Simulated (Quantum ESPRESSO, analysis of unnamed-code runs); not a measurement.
# Si (Fd-3m):O_i (0), modes by finite differences (Quantum ESPRESSO)

Aim: the highest vibrational modes at O_i in Si (Fd-3m), charge 0, from forces under small displacements. Model: a cell of 64 host atoms with 1 O put in.

Calculated with Quantum ESPRESSO 7.5; Quantum ESPRESSO plane-wave DFT, LDA-PW92, PseudoDojo 0.4.1 SR LDA standard potentials; relaxation and finite-displacement force constants of a defect supercell.

### 1. Set-up

The cell holds 65 atoms: 64 Si and 1 O. Its edges and angles: a = 10.788 Å, b = 10.788 Å, c = 10.788 Å, α = 90.0°, β = 90.0°, γ = 90.0°. It derives from Si. Nearest the centre at fractional (0.438, 0.438, 0.562): O65 at 0.43 Å, Si57 at 1.17 Å, Si16 at 1.18 Å, Si61 at 2.93 Å, Si12 at 2.94 Å, Si27 at 2.94 Å, Si42 at 2.95 Å, Si38 at 2.95 Å.

The host's cell was relaxed beforehand at this level; the supercell's shortest repeat is 10.8 Å, and it is sampled at the zone centre.

### 2. Relaxation

Harmonic modes want a structure without forces; the start is slightly displaced and has no symmetry.

pw.in reads:

```
&CONTROL
  calculation = 'relax'
  prefix = 'pwscf'
  outdir = './tmp'
  pseudo_dir = './pseudo'
  tprnfor = .true.
  disk_io = 'low'
  nstep = 90
  forc_conv_thr = 0.00047
  etot_conv_thr = 0.0001
/
&SYSTEM
  ibrav = 0
  nat = 65
  ntyp = 2
  ecutwfc = 84
  nbnd = 139
  occupations = 'smearing'
  smearing = 'fd'
  degauss = 0.00073499
  nosym = .true.
/
&ELECTRONS
  conv_thr = 6d-08
  electron_maxstep = 100
  mixing_beta = 0.5
/
&IONS
  ion_dynamics = 'bfgs'
/
ATOMIC_SPECIES
Si    28.0850 Si.upf
O     15.9990 O.upf
CELL_PARAMETERS angstrom
  10.7882296887    0.0000000000    0.0000000000
   0.0000000000   10.7882296887    0.0000000000
   0.0000000000    0.0000000000   10.7882296887
ATOMIC_POSITIONS crystal
Si     0.0000017104    0.0004153771   -0.0003811624
Si    -0.0012382826    0.2493678238    0.2486212105
Si     0.2500836239    0.0018634409    0.2493156340
Si     0.2491372891    0.2506810784    0.0004962172
Si     0.1251465684    0.1237062733    0.1249593281
Si     0.1259667525    0.3731309984    0.3743637291
Si     0.3723565319    0.1232070213    0.3724392438
Si     0.3746731283    0.3732377371    0.1253771671
Si     0.0002179474   -0.0002599096    0.4965006867
Si    -0.0007490009    0.2499325641    0.7501575453
Si     0.2478724928   -0.0006642702    0.7486394630
Si     0.2488753893    0.2514750779    0.4988772004
Si     0.1249547817    0.1262296594    0.6241885595
Si     0.1248446891    0.3751535898    0.8750886824
Si     0.3732966772    0.1251058657    0.8768893138
Si     0.3728488435    0.3761948893    0.6251659503
Si    -0.0008919031    0.5027813876    0.0010598491
Si    -0.0016674963    0.7501036077    0.2508018316
Si     0.2497375165    0.5009495213    0.2499075140
Si     0.2509277438    0.7520001279   -0.0009394436
Si     0.1252824448    0.6243558152    0.1251769545
Si     0.1233493197    0.8741945366    0.3747272083
Si     0.3762496451    0.6265923215    0.3731597614
Si     0.3738951259    0.8758994572    0.1222297311
Si    -0.0006439933    0.4998647318    0.5017477589
Si     0.0009585501    0.7495450411    0.7494875305
Si     0.2496521273    0.5021183217    0.7494048723
Si     0.2495777615    0.7504902413    0.4998320803
Si     0.1247256952    0.6234509964    0.6249839805
Si     0.1243832428    0.8766213890    0.8759080570
Si     0.3749664306    0.6259293198    0.8745274439
Si     0.3764628809    0.8749924924    0.6258111373
Si     0.4982051366    0.0004820254   -0.0023472861
Si     0.4971700701    0.2495766541    0.2487487369
Si     0.7502280997    0.0031211191    0.2488435686
Si     0.7491324662    0.2502855945    0.0006854878
Si     0.6247547243    0.1247136736    0.1259767075
Si     0.6257228818    0.3735627728    0.3748899060
Si     0.8750490630    0.1235338401    0.3753612814
Si     0.8738070937    0.3763515656    0.1252679947
Si     0.5001241721   -0.0008217683    0.4998350844
Si     0.4972223251    0.2484268863    0.7505044940
Si     0.7470404314    0.0011771281    0.7475722201
Si     0.7510521724    0.2488244174    0.5010831125
Si     0.6251820751    0.1228631782    0.6267368217
Si     0.6270045557    0.3749085046    0.8746191457
Si     0.8747777203    0.1236441441    0.8765274797
Si     0.8742451608    0.3749288246    0.6238969973
Si     0.4991295053    0.4982234456    0.0017478345
Si     0.4997857560    0.7513430215    0.2500185266
Si     0.7490344984    0.4995457754    0.2492210524
Si     0.7500110664    0.7494782274   -0.0004170124
Si     0.6230832240    0.6238781580    0.1272998086
Si     0.6240667145    0.8735343836    0.3754690200
Si     0.8769566772    0.6229783185    0.3747100703
Si     0.8741211915    0.8725514711    0.1260218452
Si     0.4999674035    0.5000993330    0.4989539830
Si     0.5006323338    0.7492501587    0.7498013068
Si     0.7484590695    0.4983091256    0.7518569291
Si     0.7492949195    0.7504055536    0.4999530176
Si     0.6243866299    0.6242937289    0.6258760695
Si     0.6245802820    0.8747894321    0.8750308969
Si     0.8766358221    0.6259461853    0.8755319690
Si     0.8742164080    0.8730785049    0.6263202304
O      0.4664537522    0.4096943584    0.5632534376
K_POINTS gamma
```

Command:

```sh
> OMP_NUM_THREADS=1 mpirun -n 4 pw.x -in pw.in > pw.out
```

What it wrote:

```text
[shortened: banners, details of potentials and solvers, and blank lines are left out]
     gamma-point specific algorithms are used
     bravais-lattice index     =            0
     lattice parameter (alat)  =      20.3868  a.u.
     unit-cell volume          =    8473.1941 (a.u.)^3
     number of atoms/cell      =           65
     number of atomic types    =            2
     number of electrons       =       262.00
     number of Kohn-Sham states=          139
     kinetic-energy cutoff     =      84.0000  Ry
     charge density cutoff     =     336.0000  Ry
     scf convergence threshold =      6.0E-08
     mixing beta               =       0.5000
     number of iterations used =            8  plain     mixing
     energy convergence thresh.=      1.0E-04
     force convergence thresh. =      4.7E-04
     Exchange-correlation= SLA  PW   NOGX NOGC
                           (   1   4   0   0   0   0   0)
     nstep                     =           90
     crystal axes: (cart. coord. in units of alat)
               a(1) = (   1.000000   0.000000   0.000000 )
               a(2) = (   0.000000   1.000000   0.000000 )
               a(3) = (   0.000000   0.000000   1.000000 )
     PseudoPot. # 1 for Si read from file:
     Si.upf
     Pseudo is Norm-conserving + core correction, Zval =  4.0
     PseudoPot. # 2 for O  read from file:
     O.upf
     Pseudo is Norm-conserving + core correction, Zval =  6.0
     atomic species   valence    mass     pseudopotential
     Si                4.00    28.08500     Si( 1.00)
     O                 6.00    15.99900     O ( 1.00)
     No symmetry found
     site n.     atom                  positions (alat units)
         1        Si     tau(   1) = (   0.0000017   0.0004154  -0.0003812  )
         2        Si     tau(   2) = (  -0.0012383   0.2493678   0.2486212  )
         3        Si     tau(   3) = (   0.2500836   0.0018634   0.2493156  )
         4        Si     tau(   4) = (   0.2491373   0.2506811   0.0004962  )
[...]
number of k points=     1  Fermi-Dirac smearing, width (Ry)=  0.0007
                       cart. coord. in units 2pi/alat
        k(    1) = (   0.0000000   0.0000000   0.0000000), wk =   2.0000000
     Dense  grid:   440642 G-vectors     FFT dimensions: ( 120, 120, 120)
     starting charge     261.9646, renormalised to     262.0000
     Self-consistent Calculation
     iteration #  1     ecut=    84.00 Ry     beta= 0.50
     total energy              =    -577.10983001 Ry
     estimated scf accuracy    <       2.80207530 Ry
     iteration #  2     ecut=    84.00 Ry     beta= 0.50
     total energy              =    -577.36156646 Ry
     estimated scf accuracy    <       0.51523428 Ry
     iteration #  3     ecut=    84.00 Ry     beta= 0.50
     total energy              =    -577.40258465 Ry
     estimated scf accuracy    <       0.10256682 Ry
[...]
estimated scf accuracy    <       0.00000056 Ry
[... 162 further cycles ...]
     iteration #  5     ecut=    84.00 Ry     beta= 0.50
     total energy              =    -578.19935744 Ry
     estimated scf accuracy    <       0.00000001 Ry
     iteration #  6     ecut=    84.00 Ry     beta= 0.50
     total energy              =    -578.19935744 Ry
     estimated scf accuracy    <          2.0E-09 Ry
     iteration #  7     ecut=    84.00 Ry     beta= 0.50
     End of self-consistent calculation
          k = 0.0000 0.0000 0.0000 ( 55098 PWs)   bands (ev):
   -14.0925  -5.7523  -5.0030  -4.7045  -4.7042  -4.6767  -4.6759  -4.4827
    -4.3265  -3.7400  -3.7396  -3.7227  -3.7221  -3.7137  -3.7049  -3.7046
    -3.6819  -3.6750  -3.6734  -3.4929  -3.4563  -3.3937  -3.3926  -2.9077
    -2.8302  -1.5834  -1.5819  -1.5713  -1.5667  -1.5333  -1.4878  -1.4366
[...]
the Fermi energy is     6.5454 ev
!    total energy              =    -578.19935744 Ry
     estimated scf accuracy    <          2.2E-10 Ry
     smearing contrib. (-TS)   =      -0.00000000 Ry
     internal energy E=F+TS    =    -578.19935744 Ry
     The total energy is F=E-TS. E is the sum of the following terms:
     one-electron contribution =     129.92180486 Ry
     hartree contribution      =      54.67828470 Ry
     xc contribution           =    -208.04353578 Ry
     ewald contribution        =    -554.75591122 Ry
     convergence has been achieved in   7 iterations
     Forces acting on atoms (cartesian axes, Ry/au):
     atom    1 type  1   force =    -0.00020033    0.00025729   -0.00027396
     atom    2 type  1   force =     0.00002705   -0.00038690   -0.00012451
     atom    3 type  1   force =     0.00008322    0.00018321    0.00010484
     atom    4 type  1   force =    -0.00027269   -0.00000909   -0.00008892
[...]
Total force =     0.002909     Total SCF correction =     0.000022
     Energy error            =      2.4E-05 Ry
     Gradient error          =      7.3E-04 Ry/Bohr
     number of scf cycles    =  20
     number of bfgs steps    =  19
     energy             old  =    -578.1993337855 Ry
     energy             new  =    -578.1993574393 Ry
     CASE: energy            _new < energy            _old
     new trust radius        =       0.0019950243 bohr
     new conv_thr            =       0.0000000006 Ry
ATOMIC_POSITIONS (crystal)
Si              -0.0006421485       -0.0003003778        0.0001722885
Si              -0.0020191958        0.2494718587        0.2518513885
Si               0.2521843534        0.0018648466        0.2502319946
Si               0.2479013279        0.2487797223        0.0025100231
[...]
Self-consistent Calculation
     iteration #  1     ecut=    84.00 Ry     beta= 0.50
     total energy              =    -578.19936820 Ry
     estimated scf accuracy    <       0.00000311 Ry
     iteration #  2     ecut=    84.00 Ry     beta= 0.50
     total energy              =    -578.19936863 Ry
     estimated scf accuracy    <       0.00000093 Ry
     iteration #  3     ecut=    84.00 Ry     beta= 0.50
     total energy              =    -578.19936877 Ry
     estimated scf accuracy    <       0.00000025 Ry
[...]
estimated scf accuracy    <       0.00000006 Ry
     iteration #  5     ecut=    84.00 Ry     beta= 0.50
     total energy              =    -578.19936882 Ry
     estimated scf accuracy    <          3.6E-09 Ry
     iteration #  6     ecut=    84.00 Ry     beta= 0.50
     total energy              =    -578.19936882 Ry
     estimated scf accuracy    <          7.0E-10 Ry
     iteration #  7     ecut=    84.00 Ry     beta= 0.50
     End of self-consistent calculation
          k = 0.0000 0.0000 0.0000 ( 55098 PWs)   bands (ev):
   -14.0979  -5.7523  -5.0041  -4.7042  -4.7039  -4.6767  -4.6759  -4.4826
    -4.3278  -3.7399  -3.7397  -3.7222  -3.7218  -3.7137  -3.7049  -3.7048
    -3.6816  -3.6749  -3.6734  -3.4924  -3.4567  -3.3938  -3.3927  -2.9077
    -2.8309  -1.5832  -1.5818  -1.5715  -1.5667  -1.5333  -1.4876  -1.4369
[...]
the Fermi energy is     6.5450 ev
!    total energy              =    -578.19936882 Ry
     estimated scf accuracy    <          1.3E-10 Ry
     smearing contrib. (-TS)   =      -0.00000000 Ry
     internal energy E=F+TS    =    -578.19936882 Ry
     The total energy is F=E-TS. E is the sum of the following terms:
     one-electron contribution =     129.90880928 Ry
     hartree contribution      =      54.68427420 Ry
     xc contribution           =    -208.04423337 Ry
     ewald contribution        =    -554.74821893 Ry
     convergence has been achieved in   7 iterations
     Forces acting on atoms (cartesian axes, Ry/au):
     atom    1 type  1   force =    -0.00022813    0.00014654   -0.00017919
     atom    2 type  1   force =     0.00007573   -0.00026900   -0.00006589
     atom    3 type  1   force =     0.00013332    0.00021044    0.00008983
     atom    4 type  1   force =    -0.00014193   -0.00003018   -0.00012163
[...]
Total force =     0.002219     Total SCF correction =     0.000021
     Energy error            =      1.1E-05 Ry
     Gradient error          =      4.6E-04 Ry/Bohr
     bfgs converged in  21 scf cycles and  20 bfgs steps
     (criteria: energy <  1.0E-04 Ry, force <  4.7E-04 Ry/Bohr)
     End of BFGS Geometry Optimization
     Final energy             =    -578.1993688167 Ry
Begin final coordinates
ATOMIC_POSITIONS (crystal)
Si              -0.0006421485       -0.0003003778        0.0001722885
Si              -0.0020191958        0.2494718587        0.2518513885
Si               0.2521843534        0.0018648466        0.2502319946
Si               0.2479013279        0.2487797223        0.0025100231
[...]
End final coordinates
   JOB DONE.
```

Elapsed: 21 min, on 4 MPI ranks of Arm Neoverse V1, shared host; peak memory 2.4 GiB; 84 min of CPU time.

The steps of the relaxation:

```csv
step,energy less that of the first step (eV)
0,0.0000
1,-9.3550
2,-9.8277
3,-10.2112
4,-10.2877
5,-10.3438
6,-10.4020
7,-10.4474
8,-10.4677
9,-10.4899
10,-10.5034
11,-10.5077
12,-10.5122
13,-10.5155
14,-10.5182
15,-10.5198
16,-10.5211
17,-10.5222
18,-10.5229
19,-10.5232
20,-10.5234
```

The atoms that moved most (Å):

```csv
atom,dx,dy,dz,length
Si16,-0.190,-0.276,0.231,0.407
Si57,0.261,0.205,-0.223,0.400
Si38,0.124,0.074,-0.147,0.206
Si42,-0.039,-0.122,0.141,0.190
Si51,0.118,0.052,-0.107,0.167
Si15,-0.034,-0.118,0.096,0.155
Si61,0.081,0.110,-0.036,0.141
Si12,-0.091,-0.092,0.033,0.133
```

First to last step the energy falls by 10.523 eV; the largest move, 0.41 Å, is that of Si16 and 1 other atom alike.

### 3. Displaced atoms

Forces at +u and −u give one row of force constants by a central difference; the threshold is tighter, since small differences of forces are read.

5 atoms, the light atom and those nearest to it (Si16, Si38, Si42, Si57 and O65) are moved by ±0.015 Å along x, y and z, one at a time: 30 runs. The first:

pw.in reads:

```
&CONTROL
  calculation = 'scf'
  prefix = 'pwscf'
  outdir = './tmp'
  pseudo_dir = './pseudo'
  tprnfor = .true.
  disk_io = 'low'
/
&SYSTEM
  ibrav = 0
  nat = 65
  ntyp = 2
  ecutwfc = 84
  nbnd = 139
  occupations = 'smearing'
  smearing = 'fd'
  degauss = 0.00073499
  nosym = .true.
/
&ELECTRONS
  conv_thr = 1d-09
  electron_maxstep = 100
  mixing_beta = 0.5
  startingpot = 'file'
  startingwfc = 'file'
/
ATOMIC_SPECIES
Si    28.0850 Si.upf
O     15.9990 O.upf
CELL_PARAMETERS angstrom
  10.7882296887    0.0000000000    0.0000000000
   0.0000000000   10.7882296887    0.0000000000
   0.0000000000    0.0000000000   10.7882296887
ATOMIC_POSITIONS crystal
Si    -0.0006421485   -0.0003003778    0.0001722885
Si    -0.0020191958    0.2494718587    0.2518513885
[... 13 atom lines left out ...]
Si     0.3566650120    0.3506207918    0.6465746489
[... 6 atom lines left out ...]
Si     0.3734188386    0.6279535076    0.3724098463
[... 3 atom lines left out ...]
Si     0.2461628469    0.5010089404    0.7526139427
[... 29 atom lines left out ...]
Si     0.5241515367    0.5191407394    0.4782993569
[... 3 atom lines left out ...]
Si     0.6318866309    0.6344476987    0.6225096462
[... 3 atom lines left out ...]
O      0.4658168323    0.4097452611    0.5634544775
K_POINTS gamma
```

What it wrote:

```text
[shortened: banners, details of potentials and solvers, and blank lines are left out]
[banner, memory and clock lines left out]
     gamma-point specific algorithms are used
     bravais-lattice index     =            0
     lattice parameter (alat)  =      20.3868  a.u.
     unit-cell volume          =    8473.1941 (a.u.)^3
     number of atoms/cell      =           65
     number of atomic types    =            2
     number of electrons       =       262.00
     number of Kohn-Sham states=          139
     kinetic-energy cutoff     =      84.0000  Ry
     charge density cutoff     =     336.0000  Ry
     scf convergence threshold =      1.0E-09
     mixing beta               =       0.5000
     number of iterations used =            8  plain     mixing
     Exchange-correlation= SLA  PW   NOGX NOGC
                           (   1   4   0   0   0   0   0)
     crystal axes: (cart. coord. in units of alat)
               a(1) = (   1.000000   0.000000   0.000000 )
[...]
The initial density is read from file :
     ./tmp/pwscf.save/charge-density
     Self-consistent Calculation
     iteration #  1     ecut=    84.00 Ry     beta= 0.50
     total energy              =    -578.19813416 Ry
     estimated scf accuracy    <       0.00289443 Ry
     iteration #  2     ecut=    84.00 Ry     beta= 0.50
[...]
total energy              =    -578.19915764 Ry
     estimated scf accuracy    <          1.1E-09 Ry
     iteration # 14     ecut=    84.00 Ry     beta= 0.50
[...]
k = 0.0000 0.0000 0.0000 ( 55098 PWs)   bands (ev):
   -14.1613  -5.7518  -5.0165  -4.7039  -4.7036  -4.6765  -4.6751  -4.4820
[...]
the Fermi energy is     6.5455 ev
!    total energy              =    -578.19915764 Ry
     estimated scf accuracy    <          3.6E-11 Ry
[...]
convergence has been achieved in  14 iterations
     Forces acting on atoms (cartesian axes, Ry/au):
     atom    1 type  1   force =    -0.00026662    0.00016686   -0.00021066
[...]
Total force =     0.020095     Total SCF correction =     0.000011
```

The job ended after 85 s (4 MPI ranks; peak memory 2.2 GiB; 5.7 min of CPU time).

Force on O65 when it is itself moved (eV/Å):

```csv
move,Fx,Fy,Fz
−x,0.3106,0.2494,-0.2673
+x,-0.3060,-0.2518,0.2660
−y,0.2441,0.2954,-0.2582
+y,-0.2571,-0.3155,0.2772
−z,-0.2685,-0.2741,0.2827
+z,0.2647,0.2612,-0.2734
```

The 30 runs took 39 min together.

### 4. The modes

The force constants among the moved atoms are symmetrised, corrected on the diagonal by the sum over all atoms, weighted by the masses and diagonalised.

Frequencies (cm⁻¹): 121, 178, 187, 245, 258, 346, 348, 387, 390, 392, 395, 480, 480, 602, 1076.

The highest, neighbours within 1.3 cm⁻¹ together:

```csv
mode (cm⁻¹),modes,mostly on,share
1076,1,O65,0.79
602,1,2 Si atoms,0.91
480,2,4 Si atoms,1.00
395,1,4 Si atoms,1.00
392,1,4 Si atoms,0.99
390,1,4 Si atoms,1.00
387,1,4 Si atoms,0.99
348,1,4 Si atoms,1.00
```

With one mass changed (modes that lie mostly on that atom and can be followed):

```csv
atom,new mass (u),mode (cm⁻¹),with the new mass (cm⁻¹),old over new
O65,17.999,1076,1028,1.047
O65,17.999,178,169,1.050
O65,17.999,121,114,1.059
```

### 5. Outcome

```yaml
atoms_displaced: 5
highest_modes: 1076, 602, 480 (2 modes), 395 cm⁻¹
highest_mode_lies_on: O65, share 0.79
```

The highest mode lies at 1076 cm⁻¹, with a share of 0.79 on O65. In the relaxed cell the nearest neighbours of O65 are Si57 at 1.62 Å, Si16 at 1.62 Å and Si42 at 2.87 Å. A mass of 18.00 u on O65 moves the 1076 cm⁻¹ mode to 1028 cm⁻¹, a ratio of 1.047 against 1.061 for the atom alone on a fixed wall. The host's spectrum isn't part of this session; modes inside it are discrete here only because the other atoms are held. The runs told in this session's steps took 60 min of wall time together, on 4 MPI ranks. Limits: harmonic modes at zero temperature, one cell at the zone centre, and LDA-PW92's own bond lengths, which move frequencies by a few per cent; hydrogen in a bridge or a short hydrogen bond is strongly anharmonic, and modes on the outer displaced atoms depend on the cut.

[Logs are printed without paths, hosts, clocks, repeated set-up lines and the standing remarks that a program may print on its own settings, such as how far it seeks lower states.]

[Hosts, paths, dates, database ids (printed as entryN), source tags and the programs' standing remarks are cut or masked in the printed files.]
